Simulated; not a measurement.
# Scatterers in a linear Ni chain, part 7 of 7

Aim: how strongly do single defects scatter electrons in this chain?

DFT LDA, plane waves, PAW; relaxation of a chain's period (the session's first sound run).

So far, conductance of the junction (G₀): step 5 (transmission between the leads, 14 atoms, defect one Ni replaced by Al) 1.22; step 8 (the open system, 16 atoms, defect HH set into the chain) 0.848; step 11 (transmission between the leads, 15 atoms, defect F placed at the side, bridge …) 1.02.

**13. The same system on other settings**

This step: DFT LDA, plane waves, PAW; transmission of a junction in a chain; changed: output.transmission.temperature = 150.0, output.transmission.e_range = [-0.5, 0.5], output.transmission.de = 0.05.

System of this step: linear Ni chain, one Ni replaced by Al. The cell holds 14 atoms: 13 Ni and 1 Al. Cell: a = 7.500 Å, b = 7.500 Å, c = 29.330 Å, α = 90.0°, β = 90.0°, γ = 90.0°. Regions: held atoms, 7 atoms (7 Ni); free atoms, 7 atoms (6 Ni and 1 Al). Vacuum lies along a and b. The structure's axis is c.

The atoms of the transmission run (one Ni replaced by Al) are kept and the input is varied, to see whether the result depends on it. The ELF is not written this time.

File input.yaml:

```yaml
crystal:
  lattice:
    - [7.5, 0.0, 0.0]
    - [0.0, 7.5, 0.0]
    - [0.0, 0.0, 29.3302095691]
  atoms:
    - { symbol: Ni, position: [0.5, 0.5, 0.0], spin: 1.06 }
    - { symbol: Ni, position: [0.5, 0.5, 0.071560079], spin: 1.06 }
    - { symbol: Ni, position: [0.5, 0.5, 0.143120158], spin: 1.06 }
    - { symbol: Ni, position: [0.5, 0.5, 0.214680237], spin: 1.06 }
    - { symbol: Ni, position: [0.5, 0.5, 0.2847419924], spin: 1.06 }
    - { symbol: Ni, position: [0.5, 0.5, 0.3545538013], spin: 1.01 }
    - { symbol: Ni, position: [0.5, 0.5, 0.4258974058], spin: 0.64 }
    - { symbol: Al, position: [0.5, 0.5, 0.5] }
    - { symbol: Ni, position: [0.5, 0.5, 0.5741025942], spin: 0.64 }
    - { symbol: Ni, position: [0.5, 0.5, 0.6454461987], spin: 1.01 }
    - { symbol: Ni, position: [0.5, 0.5, 0.7152580076], spin: 1.06 }
    - { symbol: Ni, position: [0.5, 0.5, 0.785319763], spin: 1.06 }
    - { symbol: Ni, position: [0.5, 0.5, 0.856879842], spin: 1.06 }
    - { symbol: Ni, position: [0.5, 0.5, 0.928439921], spin: 1.06 }
magnetization:
  spin_polarized: true
kpoints:
  mp_grid: { grid: [1, 1, 5] }
scf:
  occupations: { method: fermi_dirac, width: 0.05 }
hamiltonian:
  xc: lda
output:
  transmission:
    e_range: [-0.5, 0.5]
    de: 0.05
    kmesh: [1, 1]
    reduced_basis: true
    leads: [[13, 0]]
    temperature: 150.0
  dos: { projected: true, e_range: [-4, 3] }
  write_potential: true
  write_density: true
  volumetric_format: npy
```

Launch:

```console
> dft run input.yaml --threads 4 --pin off --max-ram 8192MiB --backend cpu --events-out ev --progress --plain --runs-dir out
```

Numbers of over 12 decimals in the logs are rounded to 6 here.

What it wrote:

```text
[...]
Crystal: 14 atoms, lattice volume = 1649.824 Å³
Basis set: ecut = 420 eV, 32307 PW (Γ)
Bands: 150, of which v1, the nominal top of the filled ones, is band 119 counted from 1 (118 counted from 0)
Symmetry: 16 space group operations
[...]
k-points: 3 of 5
[...]
Starting moments: Σ|m| = 12.84 μB on 13 of 14 sites
[...]
SCF iter   1: F=—  HF=-75500.510349 eV  |F-HF|=—  |Δ(HF+E_count)|=         —  Δρ=3.01e-2 (↑3.01e-2 ↓1.12e-2)  dr2=2.30e1  dr2_m=2.84e0  M=15.856 μB ∫|m|=15.993 μB  β_m=0.30  ethr=3.10e-3  ⟨swp⟩=7.0  Hψ=3902  notcnv=0  defer=12
[...]
SCF iter  16: F=-75520.814766 eV  HF=-75520.814766 eV  |F-HF|=2.18e-8  |Δ(HF+E_count)|=  5.82e-10  Δρ=9.07e-7 (↑1.03e-7 ↓9.07e-7)  dr2=2.27e-8  dr2_m=2.68e-9  M=13.521 μB ∫|m|=13.931 μB  ethr=1.99e-11  ⟨swp⟩=12.8  Hψ=3589  notcnv=0
SCF 1 converged in 16 iterations: F = -75520.814766 eV  dr2 = 2.27e-8
[...]
transmission: 74 of 444 steps passed
transmission: 111 of 444 steps passed
[...]
transmission: 444 of 444 steps passed
SCF converged after 16 iterations
Magnetization: 13.5207 μB (125.2603 up, 111.7397 down)
Absolute magnetization: 13.9330 μB (∫|ρ↑−ρ↓|, with the PAW one-centre terms)
[...]
Per-site moments (μB) at R_I (Å): [(1.075107, 0.865785), (1.064641, 0.865785), (1.044596, 0.865785), (1.055947, 0.847657), (1.059368, 0.844633), (1.002081, 0.844633), (0.637895, 0.863166), (-0.010535, 0.896546), (0.637895, 0.863166), (1.002081, 0.844633), (1.059368, 0.844633), (1.055947, 0.847657), (1.044596, 0.865785), (1.064641, 0.865785)]
Free energy (F): -75520.814766 eV
[...]
Internal energy: -75520.437062 eV  (E = F + TS)
E sigma→0 (E₀):  -75520.625914 eV
Entropy (-TS):   -0.377704 eV (-26.979 meV/atom)
Fermi energy:    -3.038255 eV
[...]
--- Band table (eV; the first three rows and the last of 6) ---
  k-point 0 ↑: bands = [... 115 lower, -3.8048, -3.7980, -3.7947, -3.7122, -3.7122, -3.6863, -3.6163, -3.5397, ... 27 higher]
  k-point 1 ↑: bands = [... 115 lower, -3.8048, -3.7980, -3.7947, -3.6901, -3.6873, -3.6873, -3.6171, -3.5466, ... 27 higher]
  k-point 2 ↑: bands = [... 115 lower, -3.7979, -3.7947, -3.7571, -3.6932, -3.6519, -3.6519, -3.6383, -3.5616, ... 27 higher]
  k-point 2 ↓: bands = [... 115 lower, -3.0006, -2.9474, -2.9474, -2.8266, -2.6218, -2.5772, -2.5772, -2.5262, ... 27 higher]
--- Transmission ---
  basis      : 497 plane waves across, 37 finite elements along
  points     : 1, standing for a mesh of 1 x 1
[...]
channels       : 1.000000e0 up, 6.000000e0 down
    conductance    : none, the energies end too early or step too widely for 150 K: set another output.transmission.e_range or a lower de, or, where they end at an eighth of basis.ecutwfc, a higher one
  junction   : crystal 0 to crystal 0, 0.36 to 27.59 Å
    transmission   : 9.690113e-1 up, 1.475988e0 down
[...]
```

The job ended after 66 s (4 threads of AMD EPYC 7B13 (Zen 3), shared host; peak memory 4.5 GiB; 4.1 min of CPU time).

This step gave:

```yaml
energy_at_zero_smearing: -75520.6259 eV
total_moment: 13.52 μB
absolute_moment: 13.93 μB
transmission_at_the_energy_nearest_the_fermi_level_spin_up: 0.9690
transmission_at_the_energy_nearest_the_fermi_level_spin_down: 1.476
step_of_the_lead_s_hamiltonian: 27.5 meV
```

Table of transmission by energy, zero at the Fermi level:

```
energy (eV)  spin up  spin down
     -0.500    0.917       1.44
     -0.450    0.969       1.43
     -0.400    0.990       1.42
     -0.350    0.998       1.42
     -0.300    1.000       1.41
     -0.250    0.998       1.42
     -0.200    0.994       1.43
     -0.150    0.989       1.44
     -0.100    0.983       1.46
     -0.050    0.976       1.50
      0.000    0.969       1.48
      0.050    0.962       1.45
      0.100    0.955       1.43
      0.150    0.947       1.41
      0.200    0.940       1.38
      0.250    0.933       1.35
      0.300    0.926       1.31
      0.350    0.919       1.28
      0.400    0.912       1.26
      0.450    0.905       1.23
      0.500    0.899       1.18
```

Open channels of the lead against energy, zero at the Fermi level:

```
energy (eV)  spin up  spin down
     -0.500        1          6
     -0.450        1          6
     -0.400        1          6
     -0.350        1          6
     -0.300        1          6
     -0.250        1          6
     -0.200        1          6
     -0.150        1          6
     -0.100        1          6
     -0.050        1          6
      0.000        1          6
      0.050        1          4
      0.100        1          4
      0.150        1          4
      0.200        1          4
      0.250        1          4
      0.300        1          4
      0.350        1          4
      0.400        1          4
      0.450        1          4
      0.500        1          3
```

It took 66 s against 1.7 min for the run it varies; the program gives no conductance for this window, step and temperature, so that result is lost.

Side by side:

```
                                                     quantity  this run  the run it varies  difference
  transmission at the energy nearest the Fermi level, spin up   0.96901            0.96972     -7.1e-4
transmission at the energy nearest the Fermi level, spin down    1.4760             1.4852    -0.00925
```

**14. Outcome**

| Item | Value |
| --- | --- |
| conductance of the perfect wire | 3.36 G₀ |
| conductance, one Ni replaced by Al | 1.22 G₀ |
| thermopower, one Ni replaced by Al | 1.46 μV/K |
| spin polarisation of T at the Fermi level, one Ni replaced by Al | -20.9 % |
| conductance, HH set into the chain | 0.848 G₀ |
| thermopower, HH set into the chain | -0.259 μV/K |
| spin polarisation of T at the Fermi level, HH set into the chain | -25.1 % |
| conductance, F placed at the side, bridge site | 1.02 G₀ |
| thermopower, F placed at the side, bridge site | 15.9 μV/K |
| spin polarisation of T at the Fermi level, F placed at the side, bridge site | -87.5 % |

What this shows: The lowest conductance comes with HH set into the chain (0.848 G₀) and the highest with one Ni replaced by Al (1.22 G₀). With one Ni replaced by Al, 37 % of the conductance of that run's own lead (3.26 G₀) is left. With HH set into the chain, 25 % of the conductance of that run's own lead (3.36 G₀) is left. With F placed at the side, bridge site, 30 % of the conductance of that run's own lead (3.37 G₀) is left. Transport is coherent and elastic here: the atoms are frozen, so scattering by vibrations plays no part. With F placed at the side, bridge site several atoms of the wire itself moved far in the relaxation, so the changed stretch between the held leads may scatter as well as the defect. Adsorbates are named by the site where they were placed; the distances after each relaxation show where they ended. The free region is short: held atoms still bear up to 0.6 eV/Å after a relaxation, and in that cell it isn't centred on the defect. No search over magnetic orders was made; another may lie lower. In 3 runs the program finds the step of the lead's Hamiltonian too large, so longer leads may change the transmission. The adsorbed F moved by 1.4 Å in the relaxation, so the site named is where it was put. For the perfect chain only parallel moments were started; its antiparallel and spiral orders were not tested. Conductances of a perfect chain off the multiples of half a G0 come from band edges within the thermal window; the square box also splits pairs of bands that an isolated chain keeps degenerate, which moves such edges. The lead's cell of one atom keeps the chain straight and evenly spaced; a zigzag or dimerised form may lie lower.

[Logs are printed without paths, hosts, clocks, repeated set-up lines and the standing remarks that a program may print on its own settings, such as how far it seeks lower states.]

[Hosts, paths, dates, database ids (printed as entryN), source tags and the programs' standing remarks are cut or masked in the printed files.]
